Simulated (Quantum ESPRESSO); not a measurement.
# Ca2Si (Fm-3m): zone-centre phonons, part 3 of 4

Which modes does Ca2Si (Fm-3m) have at the zone centre?

Quantum ESPRESSO 7.5; DFT LDA, scalar-relativistic, plane waves, PseudoDojo norm-conserving pseudopotentials.

So far. Step 6 (Zone-centre analysis): The rule moves no optical mode by more than 0.1 cm⁻¹. Step 7 (The LO-TO splitting (1 0 0)): The field moves one mode, from 228 to 284 cm⁻¹; the others stay.

## (9) Linear response at Γ, volume × 0.94

It starts from a fresh copy of the ground state of step 8.

Input file ph.in:

```
phonons
 &inputph
    prefix='x',
    outdir='./tmp',
    fildyn='s.dyn',
    tr2_ph=1.0d-18,
    epsil=.true.,
 /
0.000000000000 0.000000000000 0.000000000000
```

Started as:

```bash
OMP_NUM_THREADS=1 mpirun -n 4 ph.x -nk 4 -in ph.in > ph.out
```

Log:

```text
[banners, grids, parts of the stress and lines that vanish by symmetry left out]
[banner, memory and clock lines left out]
Program PHONON v.7.5

     ./tmp/x.save/

     IMPORTANT: XC functional enforced from input :
     Exchange-correlation= PW
                           (   1   4   0   0   0   0   0)
     Any further DFT definition will be discarded
     Please, verify this is what you really want

     G-vector sticks info

     Reading collected, re-writing distributed wavefunctions in ./tmp/

     Number and degeneracy of irreps per q-point
       N         xq(1)         xq(2)         xq(3)   N irreps
       1   0.000000000   0.000000000   0.000000000       3
        3   3   3

     Calculation of q =    0.0000000   0.0000000   0.0000000

     phonons

     bravais-lattice index     =            2
     lattice parameter (alat)  =      12.9562  a.u.
     unit-cell volume          =     543.7184 (a.u.)^3
     number of atoms/cell      =            3
     number of atomic types    =            2
     kinetic-energy cut-off    =      79.0000  Ry
     charge density cut-off    =     316.0000  Ry
     convergence threshold     =      1.0E-18
     beta                      =       0.7000
     number of iterations used =            4
     Exchange-correlation= PW
                           (   1   4   0   0   0   0   0)

     celldm(1)=   12.95621  celldm(2)=    0.00000  celldm(3)=    0.00000
     celldm(4)=    0.00000  celldm(5)=    0.00000  celldm(6)=    0.00000

     crystal axes: (cart. coord. in units of alat)
               a(1) = ( -0.5000  0.0000  0.5000 )
               a(2) = (  0.0000  0.5000  0.5000 )
               a(3) = ( -0.5000  0.5000  0.0000 )

     reciprocal axes: (cart. coord. in units 2 pi/alat)
               b(1) = ( -1.0000 -1.0000  1.0000 )
               b(2) = (  1.0000  1.0000  1.0000 )
               b(3) = ( -1.0000  1.0000 -1.0000 )

     Atoms inside the unit cell:

     Cartesian axes

     site n.  atom      mass           positions (alat units)
        1  Ca     40.0780   tau(    1) = (   -0.25000    0.25000    0.25000  )
        2  Ca     40.0780   tau(    2) = (   -0.75000    0.75000    0.75000  )
        3  Si     28.0850   tau(    3) = (    0.00000    0.00000    0.00000  )

     Computing dynamical matrix for
                    q = (   0.0000000   0.0000000   0.0000000 )

     49 Sym.Ops. (with q -> -q+G )

     G cutoff = 1343.6413  (  51445 G-vectors)     FFT grid: ( 54, 54, 54)
     number of k points=    29
                       cart. coord. in units 2pi/alat
        k(    1) = (   0.0000000   0.0000000   0.0000000), wk =   0.0039062
        k(    2) = (  -0.1250000   0.1250000  -0.1250000), wk =   0.0312500
        k(    3) = (  -0.2500000   0.2500000  -0.2500000), wk =   0.0312500
        [... further k-points left out ...]

     PseudoPot. # 1 for Ca read from file:
     ./pseudo/Ca.upf
     Pseudo is Norm-conserving + core correction, Zval = 10.0
     Using radial grid of 1724 points,  6 beta functions with:
                l(1) =   0
                l(2) =   0
                l(3) =   1
                l(4) =   1
                l(5) =   2
                l(6) =   2

     PseudoPot. # 2 for Si read from file:
     ./pseudo/Si.upf
     Pseudo is Norm-conserving + core correction, Zval =  4.0
     Using radial grid of 1510 points,  6 beta functions with:
                l(1) =   0
                l(2) =   0
                l(3) =   1
                l(4) =   1
                l(5) =   2
                l(6) =   2

     Mode symmetry, O_h (m-3m)  point group:

     Electric field:
     Dielectric constant
     Born effective charges as d Force / d E

     Atomic displacements:
     There are    3 irreducible representations

     Representation     1      3 modes -  To be done

     Representation     2      3 modes -  To be done

     Representation     3      3 modes -  To be done

     Alpha used in Ewald sum =   2.8000

     Electric Fields Calculation

      iter #   1   av.it.:   8.5
      thresh= 1.000E-02 alpha_mix =  0.700 |ddv_scf|^2 =  5.537E-07

      iter #   2   av.it.:  15.6
      thresh= 7.441E-05 alpha_mix =  0.700 |ddv_scf|^2 =  1.740E-07

      iter #   3   av.it.:  15.1
      thresh= 4.172E-05 alpha_mix =  0.700 |ddv_scf|^2 =  3.331E-10

      iter #   4   av.it.:  16.2
      thresh= 1.825E-06 alpha_mix =  0.700 |ddv_scf|^2 =  2.161E-11

      iter #   5   av.it.:  16.3
      thresh= 4.649E-07 alpha_mix =  0.700 |ddv_scf|^2 =  8.035E-13

      iter #   6   av.it.:  16.0
      thresh= 8.964E-08 alpha_mix =  0.700 |ddv_scf|^2 =  8.442E-15

      iter #   7   av.it.:  16.3
      thresh= 9.188E-09 alpha_mix =  0.700 |ddv_scf|^2 =  1.202E-16

      iter #   8   av.it.:  16.4
      thresh= 1.096E-09 alpha_mix =  0.700 |ddv_scf|^2 =  4.573E-19

     End of electric fields calculation

          Dielectric constant in cartesian axis

          (      19.474246096      -0.000000000      -0.000000000 )
          (      -0.000000000      19.474246096       0.000000000 )
          (      -0.000000000       0.000000000      19.474246096 )

          Effective charges (d Force / dE) in cartesian axis without acoustic sum rule applied (asr)

           atom    1  Ca    Mean Z*:        2.10113
      Ex  (        2.10113        0.00000       -0.00000 )
      Ey  (        0.00000        2.10113        0.00000 )
      Ez  (       -0.00000        0.00000        2.10113 )
           atom    2  Ca    Mean Z*:        2.10113
      Ex  (        2.10113        0.00000       -0.00000 )
      Ey  (        0.00000        2.10113        0.00000 )
      Ez  (       -0.00000        0.00000        2.10113 )
           atom    3  Si    Mean Z*:       -4.22998
      Ex  (       -4.22998        0.00000        0.00000 )
      Ey  (        0.00000       -4.22998       -0.00000 )
      Ez  (        0.00000       -0.00000       -4.22998 )

          Effective charges Sum: Mean:       -0.02772
             -0.02772        0.00000       -0.00000
              0.00000       -0.02772       -0.00000
             -0.00000       -0.00000       -0.02772

          Effective charges (d Force / dE) in cartesian axis with asr applied:
           atom    1  Ca    Mean Z*:        2.11037
      E*x (        2.11037       -0.00000       -0.00000 )
      E*y (       -0.00000        2.11037        0.00000 )
      E*z (       -0.00000        0.00000        2.11037 )
           atom    2  Ca    Mean Z*:        2.11037
      E*x (        2.11037       -0.00000       -0.00000 )
      E*y (       -0.00000        2.11037        0.00000 )
      E*z (       -0.00000        0.00000        2.11037 )
           atom    3  Si    Mean Z*:       -4.22074
      E*x (       -4.22074        0.00000        0.00000 )
      E*y (        0.00000       -4.22074       -0.00000 )
      E*z (        0.00000       -0.00000       -4.22074 )

     Representation #   1 modes #   1   2   3

     Self-consistent Calculation

      iter #   1   av.it.:   9.0
      thresh= 1.000E-02 alpha_mix =  0.700 |ddv_scf|^2 =  5.692E-07

      iter #   2   av.it.:  16.3
      thresh= 7.545E-05 alpha_mix =  0.700 |ddv_scf|^2 =  1.598E-07

      iter #   3   av.it.:  15.7
      thresh= 3.998E-05 alpha_mix =  0.700 |ddv_scf|^2 =  1.664E-10

      iter #   4   av.it.:  16.1
      thresh= 1.290E-06 alpha_mix =  0.700 |ddv_scf|^2 =  4.676E-12

      iter #   5   av.it.:  15.9
      thresh= 2.162E-07 alpha_mix =  0.700 |ddv_scf|^2 =  2.102E-14

      iter #   6   av.it.:  16.3
      thresh= 1.450E-08 alpha_mix =  0.700 |ddv_scf|^2 =  8.387E-17

[...]
End of self-consistent calculation

     Convergence has been achieved

     Representation #   2 modes #   4   5   6

     Self-consistent Calculation

[...]
End of self-consistent calculation

     Convergence has been achieved

     Representation #   3 modes #   7   8   9

     Self-consistent Calculation

[...]
iter #   2   av.it.:  16.7
      thresh= 5.365E-05 alpha_mix =  0.700 |ddv_scf|^2 =  6.206E-08

      iter #   3   av.it.:  16.5
      thresh= 2.491E-05 alpha_mix =  0.700 |ddv_scf|^2 =  8.312E-10

      iter #   4   av.it.:  15.9
      thresh= 2.883E-06 alpha_mix =  0.700 |ddv_scf|^2 =  3.325E-11

      iter #   5   av.it.:  16.7
      thresh= 5.767E-07 alpha_mix =  0.700 |ddv_scf|^2 =  4.202E-13

      iter #   6   av.it.:  16.3
      thresh= 6.482E-08 alpha_mix =  0.700 |ddv_scf|^2 =  3.095E-15

      iter #   7   av.it.:  16.5
      thresh= 5.563E-09 alpha_mix =  0.700 |ddv_scf|^2 =  2.002E-17

      iter #   8   av.it.:  16.6
      thresh= 4.475E-10 alpha_mix =  0.700 |ddv_scf|^2 =  5.477E-19

     End of self-consistent calculation

     Convergence has been achieved

     Number of q in the star =    1
     List of q in the star:
          1   0.000000000   0.000000000   0.000000000

          Dielectric constant in cartesian axis

          (      19.474246096      -0.000000000      -0.000000000 )
          (      -0.000000000      19.474246096       0.000000000 )
          (      -0.000000000       0.000000000      19.474246096 )

          Effective charges (d Force / dE) in cartesian axis without acoustic sum rule applied (asr)

           atom    1  Ca    Mean Z*:        2.10113
      Ex  (        2.10113        0.00000       -0.00000 )
      Ey  (        0.00000        2.10113        0.00000 )
      Ez  (       -0.00000        0.00000        2.10113 )
           atom    2  Ca    Mean Z*:        2.10113
      Ex  (        2.10113        0.00000       -0.00000 )
      Ey  (        0.00000        2.10113        0.00000 )
      Ez  (       -0.00000        0.00000        2.10113 )
           atom    3  Si    Mean Z*:       -4.22998
      Ex  (       -4.22998        0.00000        0.00000 )
      Ey  (        0.00000       -4.22998       -0.00000 )
      Ez  (        0.00000       -0.00000       -4.22998 )

          Effective charges Sum: Mean:       -0.02772
             -0.02772        0.00000       -0.00000
              0.00000       -0.02772       -0.00000
             -0.00000       -0.00000       -0.02772

          Effective charges (d Force / dE) in cartesian axis with asr applied:
           atom    1  Ca    Mean Z*:        2.11037
      E*x (        2.11037       -0.00000       -0.00000 )
      E*y (       -0.00000        2.11037        0.00000 )
      E*z (       -0.00000        0.00000        2.11037 )
           atom    2  Ca    Mean Z*:        2.11037
      E*x (        2.11037       -0.00000       -0.00000 )
      E*y (       -0.00000        2.11037        0.00000 )
      E*z (       -0.00000        0.00000        2.11037 )
           atom    3  Si    Mean Z*:       -4.22074
      E*x (       -4.22074        0.00000        0.00000 )
      E*y (        0.00000       -4.22074       -0.00000 )
      E*z (        0.00000       -0.00000       -4.22074 )

     Diagonalizing the dynamical matrix

     q = (    0.000000000   0.000000000   0.000000000 )

 **************************************************************************
     freq (    1) =      -0.061482 [THz] =      -2.050827 [cm-1]
     freq (    2) =      -0.061482 [THz] =      -2.050827 [cm-1]
     freq (    3) =      -0.061482 [THz] =      -2.050827 [cm-1]
     freq (    4) =       6.252419 [THz] =     208.558234 [cm-1]
     freq (    5) =       6.252419 [THz] =     208.558234 [cm-1]
     freq (    6) =       6.252419 [THz] =     208.558234 [cm-1]
     freq (    7) =       7.528837 [THz] =     251.134958 [cm-1]
     freq (    8) =       7.528837 [THz] =     251.134958 [cm-1]
     freq (    9) =       7.528837 [THz] =     251.134958 [cm-1]
 **************************************************************************

     Mode symmetry, O_h (m-3m)  point group:

     freq (   1-   3) =         -2.1  [cm-1]   --> T_1u G_15  G_4- I
     freq (   4-   6) =        208.6  [cm-1]   --> T_2g G_25' G_5+ R
     freq (   7-   9) =        251.1  [cm-1]   --> T_1u G_15  G_4- I
```

The job ended after 8.9 min (4 MPI ranks of Arm Neoverse V2, shared host).

Read from the output:

* miss of the charge sum rule: 0.02772 e
* largest acoustic frequency at the zone centre before the sum rule: -2.05 cm⁻¹
* highest optical zone-centre mode (no LO-TO term): 251.1 cm⁻¹
* lowest optical zone-centre mode: 208.6 cm⁻¹
* mean high-frequency dielectric constant: 19.47
* largest Born charge in size (third of the trace): 4.23 e

Born charge (rows field, columns displacement), before the sum rule (e), principal values of the symmetric part by kind of site:

```
atom  atoms with these values    low  middle   high   mean
 Ca1                        2   2.10    2.10   2.10   2.10
 Si3                        1  -4.23   -4.23  -4.23  -4.23
```

In full for Si3:

```
-4.23  0.00  0.00
 0.00 -4.23  0.00
 0.00  0.00 -4.23
```

High-frequency dielectric tensor:

```
19.47  0.00  0.00
 0.00 19.47  0.00
 0.00  0.00 19.47
```

The highest optical mode without the LO-TO term lies at 251.1 cm⁻¹, and the lowest at 208.6 cm⁻¹.

## (10) Ground state, volume × 0.97

Input file scf.in:

```
 &control
    calculation='scf',
    prefix='x',
    outdir='./tmp',
    pseudo_dir='./pseudo',
    tprnfor=.true.,
    tstress=.true.,
 /
 &system
    ibrav=2,
    celldm(1)=13.09260164,
    nat=3,
    ntyp=2,
    ecutwfc=79.0,
    occupations='fixed',
    nbnd=14,
 /
 &electrons
    conv_thr=1.0d-12,
    mixing_beta=0.7,
    electron_maxstep=100,
 /
ATOMIC_SPECIES
 Ca     40.0780  Ca.upf
 Si     28.0850  Si.upf
ATOMIC_POSITIONS crystal
 Ca     0.250000000   0.250000000   0.250000000
 Ca     0.750000000   0.750000000   0.750000000
 Si     0.000000000   0.000000000   0.000000000
K_POINTS automatic
 8 8 8 0 0 0
```

Started as:

```bash
OMP_NUM_THREADS=1 mpirun -n 4 pw.x -nk 4 -in scf.in > scf.out
```

Log:

```text
[banners, grids, parts of the stress and lines that vanish by symmetry left out]
[banner, memory and clock lines left out]
Program PWSCF v.7.5

[...]
kinetic-energy cutoff     =      79.0000  Ry
     charge density cutoff     =     316.0000  Ry
     scf convergence threshold =      1.0E-12
[...]
Exchange-correlation= SLA  PW   NOGX NOGC
                           (   1   4   0   0   0   0   0)
[...]
48 Sym. Ops., with inversion, found
[...]
number of k points=    29
[...]
c_bands:  1 eigenvalues not converged
[...]
c_bands:  1 eigenvalues not converged
[...]
c_bands:  1 eigenvalues not converged
[...]
End of self-consistent calculation
[...]
highest occupied, lowest unoccupied level (ev):     5.8223    6.1719
!    total energy              =    -163.32825136 Ry
[...]
convergence has been achieved in  15 iterations
[...]
atom    1 type  1   force =     0.00000000    0.00000000    0.00000000
     atom    2 type  1   force =    -0.00000000   -0.00000000    0.00000000
     atom    3 type  2   force =     0.00000000    0.00000000    0.00000000
     Total force =     0.000000     Total SCF correction =     0.000000
[...]
total   stress  (Ry/bohr**3)                   (kbar)     P=       13.51
[...]
XML data file, charge density, pseudopotentials, collected wavefunctions
```

The job ended after 25 s (4 MPI ranks; 99 s of CPU time).

This step gave:

```
volume per atom   : 27.71 Å³
pressure          : 1.351 GPa
gap on the k-mesh : 0.3496 eV
```

## (11) Zone-centre response, volume × 0.97

It starts from a fresh copy of the ground state of step 10.

ph.in is that of step 9.

Started as:

```bash
OMP_NUM_THREADS=1 mpirun -n 4 ph.x -nk 4 -in ph.in > ph.out
```

Log:

```text
[banners, grids, parts of the stress and lines that vanish by symmetry left out]
[banner, memory and clock lines left out]
Program PHONON v.7.5

[...]
Exchange-correlation= PW
                           (   1   4   0   0   0   0   0)
[...]
kinetic-energy cut-off    =      79.0000  Ry
     charge density cut-off    =     316.0000  Ry
     convergence threshold     =      1.0E-18
[...]
Exchange-correlation= PW
                           (   1   4   0   0   0   0   0)
[...]
q = (   0.0000000   0.0000000   0.0000000 )
     49 Sym.Ops. (with q -> -q+G )
     G cutoff = 1372.0794  (  53377 G-vectors)     FFT grid: ( 54, 54, 54)
     number of k points=    29
[...]
Mode symmetry, O_h (m-3m)  point group:
[...]
Dielectric constant
[...]
End of electric fields calculation
          Dielectric constant in cartesian axis
          (      16.792645128      -0.000000000      -0.000000000 )
[...]
Effective charges Sum: Mean:       -0.02390
[...]
Effective charges (d Force / dE) in cartesian axis with asr applied:
           atom    1  Ca    Mean Z*:        2.03138
[...]
atom    2  Ca    Mean Z*:        2.03138
[...]
atom    3  Si    Mean Z*:       -4.06277
[...]
q = (    0.000000000   0.000000000   0.000000000 )
[...]
freq (    1) =      -0.051346 [THz] =      -1.712709 [cm-1]
     freq (    2) =      -0.051346 [THz] =      -1.712709 [cm-1]
     freq (    3) =      -0.051346 [THz] =      -1.712709 [cm-1]
     freq (    4) =       6.052649 [THz] =     201.894635 [cm-1]
     freq (    5) =       6.052649 [THz] =     201.894635 [cm-1]
     freq (    6) =       6.052649 [THz] =     201.894635 [cm-1]
     freq (    7) =       7.183362 [THz] =     239.611165 [cm-1]
     freq (    8) =       7.183362 [THz] =     239.611165 [cm-1]
     freq (    9) =       7.183362 [THz] =     239.611165 [cm-1]
[...]
Mode symmetry, O_h (m-3m)  point group:
     freq (   1-   3) =         -1.7  [cm-1]   --> T_1u G_15  G_4- I
     freq (   4-   6) =        201.9  [cm-1]   --> T_2g G_25' G_5+ R
     freq (   7-   9) =        239.6  [cm-1]   --> T_1u G_15  G_4- I
```

The job ended after 9 min (4 MPI ranks; 36 min of CPU time).

Numbers from this step:

| Item | Value |
| --- | --- |
| miss of the charge sum rule | 0.02390 e |
| largest acoustic frequency at the zone centre before the sum rule | -1.71 cm⁻¹ |
| highest optical zone-centre mode (no LO-TO term) | 239.6 cm⁻¹ |
| lowest optical zone-centre mode | 201.9 cm⁻¹ |
| mean high-frequency dielectric constant | 16.79 |
| largest Born charge in size (third of the trace) | 4.071 e |

Born charge (rows field, columns displacement), before the sum rule (e), principal values of the symmetric part by kind of site:

```
atom  atoms with these values    low  middle   high   mean
 Ca1                        2   2.02    2.02   2.02   2.02
 Si3                        1  -4.07   -4.07  -4.07  -4.07
```

In full for Ca1:

```
2.02 0.00 0.00
0.00 2.02 0.00
0.00 0.00 2.02
```

The highest optical mode without the LO-TO term lies at 239.6 cm⁻¹, -11.5 from the run before, and the lowest at 201.9 cm⁻¹.

## (12) Self-consistent run for the response, volume × 1.03

Changes to scf.in since step 10:

```diff
@@ -10,3 +10,3 @@
     ibrav=2,
-    celldm(1)=13.09260164,
+    celldm(1)=13.35716992,
     nat=3,
```

Started as:

```bash
OMP_NUM_THREADS=1 mpirun -n 4 pw.x -nk 4 -in scf.in > scf.out
```

Log:

```text
[banners, grids, parts of the stress and lines that vanish by symmetry left out]
[banner, memory and clock lines left out]
Program PWSCF v.7.5

[...]
kinetic-energy cutoff     =      79.0000  Ry
     charge density cutoff     =     316.0000  Ry
     scf convergence threshold =      1.0E-12
[...]
Exchange-correlation= SLA  PW   NOGX NOGC
                           (   1   4   0   0   0   0   0)
[...]
48 Sym. Ops., with inversion, found
[...]
number of k points=    29
[...]
c_bands:  1 eigenvalues not converged
[...]
c_bands:  1 eigenvalues not converged
     c_bands:  1 eigenvalues not converged
[...]
End of self-consistent calculation
[...]
highest occupied, lowest unoccupied level (ev):     5.2896    5.7375
!    total energy              =    -163.32832460 Ry
[...]
convergence has been achieved in  16 iterations
[...]
atom    1 type  1   force =     0.00000000   -0.00000000    0.00000000
     atom    2 type  1   force =    -0.00000000   -0.00000000   -0.00000000
     atom    3 type  2   force =     0.00000000    0.00000000    0.00000000
     Total force =     0.000000     Total SCF correction =     0.000000
[...]
total   stress  (Ry/bohr**3)                   (kbar)     P=      -11.70
[...]
XML data file, charge density, pseudopotentials, collected wavefunctions
```

Elapsed: 27 s, on 4 MPI ranks.

Numbers from this step:

| Quantity | Value |
| --- | --- |
| volume per atom | 29.43 Å³ |
| pressure | -1.17 GPa |
| gap on the k-mesh | 0.4479 eV |

(Part 3 of 4 ends here.)

[Host names and launcher messages were left out of these logs when they were recorded.]

[Logs are printed without paths, hosts, clocks, repeated set-up lines and the standing remarks that a program may print on its own settings, such as how far it seeks lower states.]

[Hosts, paths, dates, database ids (printed as entryN), source tags and the programs' standing remarks are cut or masked in the printed files.]
